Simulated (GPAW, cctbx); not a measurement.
# Bonding in Ti2AlC as X-rays see it

Aim: compute the bonding part of the density of Ti2AlC, find which reflections carry it, and see how it biases an ordinary refinement.

The start was typed in with rough parameters and relaxed. All numbers below are calculated.

### 1. Find the equilibrium geometry

The density hangs on the geometry, so cell and atoms are relaxed first, with the symmetry held. The cutoff is set higher than for the density because stress converges slowly with plane waves.

Settings: GPAW 26.7.0, PBE, 670 eV, 9×9×2 k-points (along the axes of the calculation cell), Fermi–Dirac width 0.1 eV, BFGS to 0.03 eV/Å.

```text
cell
1.0
     3.070000000    0.000000000    0.000000000
    -1.535000000    2.658697990    0.000000000
     0.000000000    0.000000000   13.750000000
Ti Al C
4 2 2
Direct
0.333333333 0.666666667 0.084000000
0.666666667 0.333333333 0.584000000
0.666666667 0.333333333 0.916000000
0.333333333 0.666666667 0.416000000
0.333333333 0.666666667 0.750000000
0.666666667 0.333333333 0.250000000
0.000000000 0.000000000 0.000000000
0.000000000 0.000000000 0.500000000
```

```console
$ OMP_NUM_THREADS=1 mpirun -n 4 gpaw python run.py > gpaw.log
```

```text
BFGS:    0      -58.361843        0.160293
BFGS:    1      -58.363055        0.106123
BFGS:    2      -58.363782        0.030301
BFGS:    3      -58.363727        0.028149
cell  3.0684 3.0684 13.7438  90.00 90.00 120.00
volume 112.060 A^3, largest force 0.008 eV/A, largest stress 0.32 GPa
```

After 3 steps the volume has changed by -0.2 % and the energy by -0.002 eV; the largest stress left is 0.32 GPa. It took 2.5 min on 4 cores of Intel(R) Xeon(R) Platinum 8259CL CPU @ 2.50GHz (Skylake/Cascade Lake) (shared host), peak memory 1.2 GiB.

Relaxed structure: P6_3/mmc (no. 194), a = 3.0684 Å, b = 3.0684 Å, c = 13.7438 Å, α = 90.00°, β = 90.00°, γ = 120.00°.

```
atom  mult.    x    y       z
 Ti1      4  1/3  2/3  0.0835
 Al1      2  1/3  2/3     3/4
  C1      2    0    0       0
```

### 2. Density and charge transfer

X-rays see the whole electron density, so the PAW density is rebuilt with its core regions. Subtracting spherical free atoms from the same code cancels the cores and leaves the deformation density Δρ, the part due to bonding.

Settings: PBE, 550 eV, 9×9×2 k-points (along the axes of the calculation cell), Fermi–Dirac width 0.1 eV; primitive cell of 8 atoms.

```console
$ OMP_NUM_THREADS=1 mpirun -n 4 gpaw python run.py > gpaw.log
```

```text
|iter:   1|       0s |  -65.013701 | +0.21 |       |
|iter:   2|       3s |  -62.531749 | -0.89 | -0.96 |
|iter:   3|       7s |  -58.155308 | +0.38 | -1.02 |
...
|iter:  12|      34s |  -58.190411c| -6.42 | -4.34c|
|iter:  13|      37s |  -58.190412c| -7.18 | -4.74c|
|iter:  14|      39s |  -58.190412c| -7.83c| -5.24c|
```

```text
grid (36, 36, 150)  electrons 126.000  moved by bonding 1.626 e
deformation density beyond 0.5 A of the nuclei: max 0.142, min -0.156 e/A^3
atom        x       y       z   Voronoi charge  moment
Ti1    0.3333  0.6667  0.0835      0.248       0.00
Ti2    0.6667  0.3333  0.5835      0.248       0.00
Ti3    0.6667  0.3333  0.9165      0.248       0.00
Ti4    0.3333  0.6667  0.4165      0.248       0.00
Al5    0.3333  0.6667  0.7500      0.009       0.00
Al6    0.6667  0.3333  0.2500      0.009       0.00
C 7    0.0000  0.0000  0.0000     -0.506       0.00
C 8    0.0000  0.0000  0.5000     -0.506       0.00
mean inner potential of superposed free atoms 21.455 V
total magnetic moment 0.000 muB
```

Deformation density in a plane through the shortest contact of the Ti atom at the origin, in 0.01 e/Å³ (clipped at ±99); x from -1.6 to 3.7 Å, y from 2.4 down to -2.4 Å:

```text
 -6   4  10   8   .   .   9   7  -2  -8   .   .  -1  -1   2   4
 -1   6  11   .   .   .  11   8   0   .   .   .   5   0   2   5
 -5   2   7   8   8   9   9   4  -4 -11  -1  -6  -5  -2   1   3
 -3   0   3   7  10   9   4   0  -2  -1   4   3   0   0   0   0
  1   0  -2  -1   1   0  -4  -2   3   7  11  10   7   3  -1  -3
  3   0  -3  -5   .   . -10   0   7  10   .   .   9   7   0  -6
  4   1   0  14   .   .   0   4  10   8   .   .   9  10   3   0
  3   1  -2  -4   .   .  -6   0   7   8   .   .  10   7  -1 -10
  1   0  -2  -4  -1   0  -3  -1   3   7  10  11   7   2  -2  -4
  0   1   0   0   1   1   0   0   0   0   3   4  -1  -2   0   4
  0   0   1   2   4   4   3   1  -2  -5  -5  -2 -11  -4   4   9
 -1  -1  -1   1   4   5   5   2   0   6   .   .   .   1   9  10
 -2  -3  -4  -2   1   3   4   2  -1  -1   .   .  -8  -1   7   9
```

Atoms in or within 0.15 Å of the plane: Ti (2.2, -2.1), Ti (0.0, 0.0), Ti (2.0, 2.1), C (2.1, 0.0), C (-0.1, 2.1) Å. Dots mark points within about 0.45 Å of a nucleus; large values next to them are atomic features.

C gains most (-0.51 e) and Ti loses most (+0.25 e), as electronegativity suggests. Such charges fall far short of formal ones, since overlapping free atoms already put density on their neighbours. Along the shortest contact from the Ti atom at the map's origin, Ti–C at 2.11 Å, Δρ is +0.08 e/Å³ at the midpoint and highest, +0.11, 1.38 Å from Ti (points within 0.5 Å of a nucleus left out): little sits at the middle, as in a polar contact, whose build-up shifts to the more electronegative atom. At the midpoints of other shortest contacts it is +0.02 (Ti–Al, 2.89 Å), -0.01 (Ti–Ti, 2.90 Å), 0.00 (Al–Al, 3.07 Å) and -0.01 (C–C, 3.07 Å) e/Å³. Point values carry grid noise of about 0.01 e/Å³. The run needed 14 iterations, 63 s.

### 3. Structure factors

The Fourier components of Δρ, added to those of the free atoms, give the static X-ray structure factors; the Mott–Bethe relation turns them into the Fourier components V of the potential that fast electrons feel.

```text
static structure factors of the conventional cell: F in electrons, V (Mott-Bethe) in volts
   h  k  l      d  |F| table  |F| free   |F| DFT   change   |V| free  |V| DFT  change %
   0  0  2  6.8719    27.836    27.868    28.388    0.520     3.827    2.823    -26.2
   0  0  4  3.4360     6.744     6.682     6.120   -0.563     0.185    0.087    -53.0
   1  0  0  2.6573    34.722    34.628    33.963   -0.665     2.996    3.188      6.4
   1  0  1  2.6090    12.189    12.080    11.918   -0.162     0.995    1.040      4.5
   1  0  2  2.4785     0.261     0.330     0.929    0.599     0.690    0.539    -21.8
   1  0  3  2.2986    69.165    68.984    68.491   -0.493     6.428    6.534      1.7
   0  0  6  2.2906    73.119    72.897    71.765   -1.133     6.245    6.488      3.9
   1  0  4  2.1020    12.565    12.539    12.853    0.314     1.556    1.499     -3.6
   1  0  5  1.9105    10.042    10.001    10.086    0.086     0.786    0.773     -1.6
   1  0  6  1.7350    40.211    40.168    40.133   -0.035     3.550    3.554      0.1
   0  0  8  1.7180     5.420     5.396     5.353   -0.043     0.000    0.006        -
   1  0  7  1.5791     9.068     9.086     9.232    0.146     0.709    0.695     -2.1
   1  1  0  1.5342    69.934    69.885    69.810   -0.075     5.402    5.410      0.1
   1  1  2  1.4973    14.135    14.189    13.982   -0.207     1.436    1.455      1.3
```

The largest X-ray change is -1.13 e on 006, 1.6 % of |F|. For electrons V goes as (Z − F)/g², so a change of F counts against Z − F, which is small at low angle and wherever the atoms' terms cancel: |V| of 004 moves by -53.0 % (0.18 to 0.09 V) against -8.4 % in |F|. These compare absolute values; so weak a component may also change sign. The tabulated Hartree–Fock atoms differ from the free DFT atoms by up to 0.22 e, so the choice of reference atom matters too.

### 4. The functional ladder

The same geometry is run with other functionals, to see whether the bonding signal is larger than the spread between approximations. Free atoms are LDA for LDA and PBE otherwise; meta-GGAs and hybrids keep PBE cores. Any other changed setting is in the row's label.

```csv
run,ΔF 006 (e),ΔF 100 (e),ΔF 102 (e),q(C) (e),moved (e),time
PBE,-1.133,-0.665,+0.599,-0.506,1.626,63 s
LDA,-1.098,-0.644,+0.596,-0.491,1.568,45 s
RPBE,-1.142,-0.675,+0.592,-0.512,1.665,56 s
r2SCAN,-1.252,-0.748,+0.627,-0.549,1.806,2.1 min
PBE 300 eV,-1.116,-0.643,+0.574,-0.494,1.624,23 s
PBE 750 eV,-1.132,-0.665,+0.599,-0.504,1.624,46 s
PBE 3×3×1,-1.137,-0.647,+0.603,-0.509,1.649,19 s
PBE 150 eV (unsound),-1.353,-0.613,+0.436,-0.411,2.197,10 s
```

At the base's settings ΔF(006) spans -1.252 to -1.098 e, a spread of 14 % of the PBE value; over the three listed reflections the spread is at most 16 %, so sign and size hold across the functionals. The run marked unsound (cutoff far too low) misses ΔF(006) by 0.220 e. Times are from shared hosts.

### 5. What a spherical-atom refinement makes of it

Routine crystallography fits spherical atoms. To see the bias, intensities are simulated from tabulated atoms plus the DFT change ΔF, so that bonding alone can misfit (4722 reflections of the full sphere, merged to the counts below, to 0.45 Å, 1 % proportional noise plus counting noise, assumed isotropic U as listed, Δρ smeared by the mean U) and refined with cctbx over different ranges.

| range | data | R1 | GooF | U Ti1 (true 0.0088) | U Al1 (true 0.0103) | U C1 (true 0.0123) | largest shift (Å) | Δρ max, min (e/Å³) |
| --- | --- | --- | --- | --- | --- | --- | --- | --- |
| all data | 297 | 0.0057 | 1.36 | 0.0088 | 0.0102 | 0.0124 | 0.0000 | 0.19, -0.16 |
| low resolution, d > 0.84 | 59 | 0.0069 | 2.34 | 0.0087 | 0.0101 | 0.0121 | 0.0004 | 0.13, -0.06 |
| high order, d < 0.75 | 221 | 0.0051 | 0.97 | 0.0088 | 0.0103 | 0.0124 | 0.0001 | 0.08, -0.17 |
| occupancies free, d > 0.7 | 94 | 0.0053 | 1.77 | 0.0087 | 0.0101 | 0.0137 | 0.0003 | 0.08, -0.08 |

With all data GooF is 1.36, so the misfit of spherical atoms stands above the noise; the top residual peak lies 0.00 Å from C and 2.11 Å from Ti, on the atom. No U is off by more than 3 s.u. at low resolution. With Ti1 held at 1 and the scale free, the other occupancies refine to Al1 1.000(0.002) and C1 1.036(0.008), on sites that are all full: they absorb part of the misfit, and only ratios to the fixed site mean anything.

### 6. Answer

Bonding moves 1.63 e in the primitive cell of Ti2AlC and changes the structure factors of the conventional cell in the table above by at most 1.13 e (006, 1.6 %), and among reflections above 2 % of the strongest by up to 8.4 % (004). The shortest bond, Ti–C, has Δρ = +0.08 e/Å³ at its midpoint, low for a shared bond; with the charge transfer this is a polar contact. At the base's settings ΔF(006) spans -1.252 to -1.098 e, a spread of 14 % of the PBE value; over the three listed reflections the spread is at most 16 %, so sign and size hold across the functionals. With all data GooF is 1.36, so the misfit of spherical atoms stands above the noise. Limits: static density, frozen cores, no spin–orbit coupling.

[Outputs are excerpts: Python notices, other lines and further rows are left out; steps that failed or that the build refused (PBEsol, TPSS) are not shown.]

[Logs are printed without paths, hosts, clocks, repeated set-up lines and the standing remarks that a program may print on its own settings, such as how far it seeks lower states.]
